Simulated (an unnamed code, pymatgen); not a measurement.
# Powder pattern of Be2Cu3P

Space group R-3m (no. 166), a = 4.7453 Å, c = 10.5865 Å.

```
site  atom    x    y       z
  9d    Cu  1/3  1/6     1/6
  3a     P    0    0       0
  6c    Be  1/3  2/3  0.2866
```

The structure is made up (other elements in a known structure type) and was relaxed with DFT (PBEsol) in that symmetry; it need not be stable.

Q: Which lines appear with neutrons of λ = 1.225 Å between 10° and 80°, and how strong are they (lines of intensity 0.5 or more; isotropic B of 0.75 Å² (Cu), 0.89 Å² (P) and 1.1 Å² (Be))?

```tsv
2θ (°)	d (Å)	I	hkl
18.400	3.8310	0.9	101
19.991	3.5288	7.3	003
21.753	3.2461	0.7	012
29.921	2.3726	23.6	110
31.956	2.2251	40.4	104
35.354	2.0171	88.6	021
36.248	1.9690	100.0	113
37.297	1.9155	79.6	202
37.982	1.8822	56.8	015
40.625	1.7644	16.8	006
44.343	1.6230	11.6	024
49.087	1.4745	1.9	205
51.132	1.4193	1.1	107
51.266	1.4158	3.0	116
53.120	1.3698	6.8	300
54.417	1.3396	26.5	214
57.324	1.2770	38.6	303
58.190	1.2596	5.1	018
58.558	1.2524	46.0	125
60.380	1.2180	24.0	027
62.170	1.1863	61.6	220
62.760	1.1763	10.6	009
66.008	1.1245	4.8	223
66.808	1.1125	52.0	208
68.841	1.0836	1.4	217
68.953	1.0820	1.7	306
71.620	1.0468	14.8	134
73.594	1.0226	20.0	401
74.790	1.0086	19.9	042
74.898	1.0073	5.8	128
75.223	1.0036	27.5	315
76.948	0.9845	28.9	226
79.512	0.9577	4.2	404
```

The strongest lines are 113 at 36.25°, 021 at 35.35° and 202 at 37.30°. Calculated with pymatgen: kinematic powder neutron diffraction, constant wavelength, bound coherent scattering lengths of natural elements, Lorentz factor 1/(sin² θ cos θ), nuclear scattering alone. In this Laue class inequivalent planes fall at the same angle; a line is named by one strong member, which may differ between radiations.

Intensity goes as |F|² × multiplicity × Lorentz factor, with F = Σ b exp(−B s²) × Σ exp 2πi(hx + ky + lz) over the elements, s = sin θ/λ (b in fm):

| hkl | s (Å⁻¹) | Cu: b·T × phase sum | P: b·T × phase sum | Be: b·T × phase sum | abs F | m | L | I |
| --- | --- | --- | --- | --- | --- | --- | --- | --- |
| 113 | 0.254 | 7.35 × (3.00) | 4.84 × (3.00) | 7.26 × (3.82) | 64.3 | 12 | 10.9 | 100.0 |
| 006 | 0.283 | 7.27 × (9.00) | 4.78 × (3.00) | 7.13 × (-1.15) | 71.6 | 2 | 8.8 | 16.8 |
| 202 | 0.261 | 7.33 × (9.00) | 4.83 × (3.00) | 7.23 × (0.38) | 83.3 | 6 | 10.3 | 79.6 |

For 113, |F| is 52 % of what all atoms in phase would give; for 113 it is 52 %.

Wall times of the underlying runs (Be2Cu3P), all on 4 threads of Arm Neoverse V1, shared host:

| program | run | level | atoms | k-mesh | cutoff | wall time |
| --- | --- | --- | --- | --- | --- | --- |
| pymatgen | neutron powder pattern | – | – | – | – | 1.7 s |
| unnamed code | cell relaxation | PBEsol, spin-polarised | 6 | 8×8×8 | 420 eV | 39 s |

[Logs are printed without paths, hosts, clocks, repeated set-up lines and the standing remarks that a program may print on its own settings, such as how far it seeks lower states.]

[A formula made up here can match a known compound.]
